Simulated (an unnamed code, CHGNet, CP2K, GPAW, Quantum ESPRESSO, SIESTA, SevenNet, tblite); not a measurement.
# Quantum ESPRESSO runs on random cubic perovskite-type alloy of BaTiO3 and PbTiO3 (40 atoms), part 2 of 2

Wanted: Quantum ESPRESSO inputs and outputs for random cubic perovskite-type alloy of BaTiO3 and PbTiO3 (40 atoms), checked against a plane-wave reference.

Program: Quantum ESPRESSO 7.5; the method stands at each step. Banners, paths, timers and routine set-up lines are dropped from the logs unmarked, and long logs keep their key lines alone; longer cuts are marked.

So far. Step 2 (PBE, sssp-1.3.0-efficiency, 60/480 Ry): Forces lie 1.6 % from the reference's. Step 3 (PBE+D3(BJ), sssp-1.3.0-efficiency, 60/480 Ry): Against the first run (1.6 %), the force difference from the reference is 1.9 %; the model has changed, so this is no error of the program alone.

### 4. PBE, sssp-1.3.0-efficiency, 30/240 Ry

Method: Kohn-Sham DFT, PBE, SSSP efficiency 1.3.0 pseudopotentials, plane waves.

pw.in reads:

```
&control
  calculation = 'scf'
  pseudo_dir = './pseudo'
  outdir = './tmp'
  disk_io = 'none'
  tprnfor = .true.
  tstress = .true.
/
&system
  ibrav = 0
  nat = 40
  ntyp = 4
  ecutwfc = 30
  ecutrho = 240
  nosym = .true.
  occupations = 'smearing'
  smearing = 'fd'
  degauss = 0.003675
/
&electrons
  conv_thr = 2.0e-07
  electron_maxstep = 100
  mixing_beta = 0.4
  mixing_mode = 'plain'
  diagonalization = 'david'
/
ATOMIC_SPECIES
Pb 207.200 Pb.upf
Ti 47.867 Ti.upf
O 15.999 O.upf
Ba 137.327 Ba.upf
CELL_PARAMETERS angstrom
7.97000 0.00000 0.00000
0.00000 7.97000 0.00000
0.00000 0.00000 7.97000
ATOMIC_POSITIONS crystal
[... 40 atom lines left out: the same atoms as in the first run ...]
K_POINTS gamma
```

Launch:

```console
OMP_NUM_THREADS=1 pw.x -in pw.in > output.txt
```

The program printed:

```text
Program PWSCF
     gamma-point specific algorithms are used
     sticks:   dense  smooth     PW     G-vecs:    dense   smooth      PW
     Sum        4341    2177    545               214639    75925    9459
     bravais-lattice index     =            0
     lattice parameter (alat)  =      15.0611  a.u.
     unit-cell volume          =    3416.4224 (a.u.)^3
     number of atoms/cell      =           40
     number of atomic types    =            4
     number of electrons       =       336.00
     number of Kohn-Sham states=          202
     kinetic-energy cutoff     =      30.0000  Ry
     charge density cutoff     =     240.0000  Ry
     scf convergence threshold =      2.0E-07
     mixing beta               =       0.4000
[... lines left out ...]
     number of k points=     1  Fermi-Dirac smearing, width (Ry)=  0.0037
[... lines left out ...]
     total energy              =   -7181.24671308 Ry
[... lines left out ...]
     total energy              =   -7179.46122354 Ry
[... lines left out ...]
     total energy              =   -7183.44586560 Ry
[... lines left out ...]
     total energy              =   -7183.44477892 Ry
[... lines left out ...]
     total energy              =   -7183.44477905 Ry
[... lines left out ...]
   -22.8916 -22.8320 -22.8255 -22.8191 -22.8096 -22.7804 -22.7596 -22.7498
[...]
13.7610  13.8204  13.9795  14.0162  14.0601  14.0665  14.0875  14.1201
    14.1242  14.1844  14.2281  14.2508  14.2929  14.7433  14.8615  14.9491
    14.9676  15.0179
     the Fermi energy is    11.2743 ev
!    total energy              =   -7183.44477911 Ry
     estimated scf accuracy    <       0.00000006 Ry
     smearing contrib. (-TS)   =      -0.00000031 Ry
     internal energy E=F+TS    =   -7183.44477880 Ry
     The total energy is F=E-TS. E is the sum of the following terms:
     one-electron contribution =    -598.59234378 Ry
     hartree contribution      =     525.95753713 Ry
     xc contribution           =    -582.23051499 Ry
     ewald contribution        =   -1886.29101382 Ry
     one-center paw contrib.   =   -4642.28844336 Ry
     convergence has been achieved in  18 iterations
     negative rho (up, down):  1.065E-02 0.000E+00
     Forces acting on atoms (cartesian axes, Ry/au):
     atom    1 type  1   force =     0.00656252   -0.00647214   -0.00486394
     atom    2 type  2   force =    -0.01141789   -0.06684553   -0.00200820
     atom    3 type  3   force =    -0.02394279   -0.00480744    0.03043285
[...]
atom   39 type  3   force =     0.03747368   -0.00624313    0.00428149
     atom   40 type  3   force =     0.00916537   -0.00546054   -0.00022707
     Total force =     0.223844     Total SCF correction =     0.000556
     Computing stress (Cartesian axis) and pressure
     negative rho (up, down):  1.065E-02 0.000E+00
          total   stress  (Ry/bohr**3)                   (kbar)     P=     -297.80
  -0.00203064   0.00000648  -0.00000257         -298.72        0.95       -0.38
   0.00000648  -0.00205567   0.00000244            0.95     -302.40        0.36
  -0.00000257   0.00000244  -0.00198693           -0.38        0.36     -292.29
     Message from routine punch:
     Nothing written, as per user request (disk_io='none')
```

Against the reference:

* r.m.s. force component: 0.5254 eV/Å
* r.m.s. difference of force components: 48.12 meV/Å
* longest difference of force vectors: 169.5 meV/Å
* force difference over r.m.s. force: 9.233 %
* slope of forces against the reference's: 1.004
* correlation of force components: 0.9958
* gap (highest filled to lowest empty level): 1.424 eV
* gap difference: 0.004 eV
* pressure: -29.78 GPa
* pressure difference: -33.17 GPa
* energy less the same-level run's: 521.1 meV/atom
* r.m.s. force difference from the same-level run: 48.78 meV/Å

This is a coarse setting, run to see what it loses.

Against the first run (1.6 %), the force difference from the reference is 9.2 %: the cutoff matters here.

### 5. All runs compared

Differences are against the plane-wave reference, forces as r.m.s. over components; share is that over the reference's r.m.s. force, slope the least-squares factor from reference forces to these. Total energies of different programs have different zeros and aren't compared.

```csv
run,"Δ force, r.m.s. (meV/Å)",share (%),slope,Δ pressure (GPa),Δ gap (eV),cores,CPU time,memory (GiB)
reference,-,-,-,-,-,8,13 s,0.72
"QE PBE, sssp-1.3.0-efficiency, 60/480 Ry",8.53,1.64,1.003,0.0079,0.0036,2,-,-
"QE PBE+D3(BJ), sssp-1.3.0-efficiency, 60/480 Ry",9.69,1.86,1.005,-3.41,0.0036,2,-,-
"QE PBE, sssp-1.3.0-efficiency, 30/240 Ry (coarse)",48.1,9.23,1.004,-33.2,0.004,1,-,-
```

Rows marked coarse were listed beforehand as settings not expected to be converged; some can still land near the reference.

CPU time is summed over cores on a shared host, where runs went side by side, so it is rough. Memory under MPI is the largest rank's times the ranks.

Within one program, basis, potentials and functional, energies share a zero. Each run against its twin at the usual cutoff or grid and solver:

```csv
run,twin,Δ energy (meV/atom),"Δ force, r.m.s. (meV/Å)"
"QE PBE, sssp-1.3.0-efficiency, 30/240 Ry","sssp-1.3.0-efficiency, 60/480 Ry",521,48.8
```

### 6. Outcome

```
nearest in forces : QE PBE, sssp-1.3.0-efficiency, 60/480 Ry, 1.6 %
```

What this shows: PBE on plane waves or a grid with other potentials, cutoffs or grids, coarse settings apart, differs from the reference by 1.6 % (QE PBE, sssp-1.3.0-efficiency, 60/480 Ry) of the r.m.s. force; this holds the reference's own error, so differences of a few per cent don't tell which side is nearer the exact PBE result (QE's 60 Ry are 816 eV, against the reference's 420 eV). Rows with another functional or a dispersion term differ by 1.9 % (QE PBE+D3(BJ), sssp-1.3.0-efficiency, 60/480 Ry), which mixes the change of model with differences of basis and potentials. Runs with settings chosen to be coarse differ by 9.2 % (QE PBE, sssp-1.3.0-efficiency, 30/240 Ry), their programs' other errors included. The reference's CPU time: 13 s. PBE gaps agree with the reference's 1.42 eV within 0.005 eV. These are spacings on the run's k-points, which needn't hold the band edges. In pressure, QE PBE, sssp-1.3.0-efficiency, 30/240 Ry misses by -33.2 GPa, at the same functional; a cutoff this low leaves a large Pulay stress. The host structure and its lattice constant were typed by rule, without a check against the phase diagram. The reference's pressure of 3.4 GPa belongs to a cell and atoms that aren't relaxed at this level. The electronic-structure runs sample only Γ, in a cell whose shortest periodic width is 8 Å. Spin–orbit coupling is left out, which matters for the levels of the heavy elements.

[Also dropped from logs without a mark: logging warnings of Python, and SIESTA's first energy breakdown and zero terms.]

[Logs are printed without paths, hosts, clocks, repeated set-up lines and the standing remarks that a program may print on its own settings, such as how far it seeks lower states.]

[Hosts, paths, dates, database ids (printed as entryN), source tags and the programs' standing remarks are cut or masked in the printed files.]
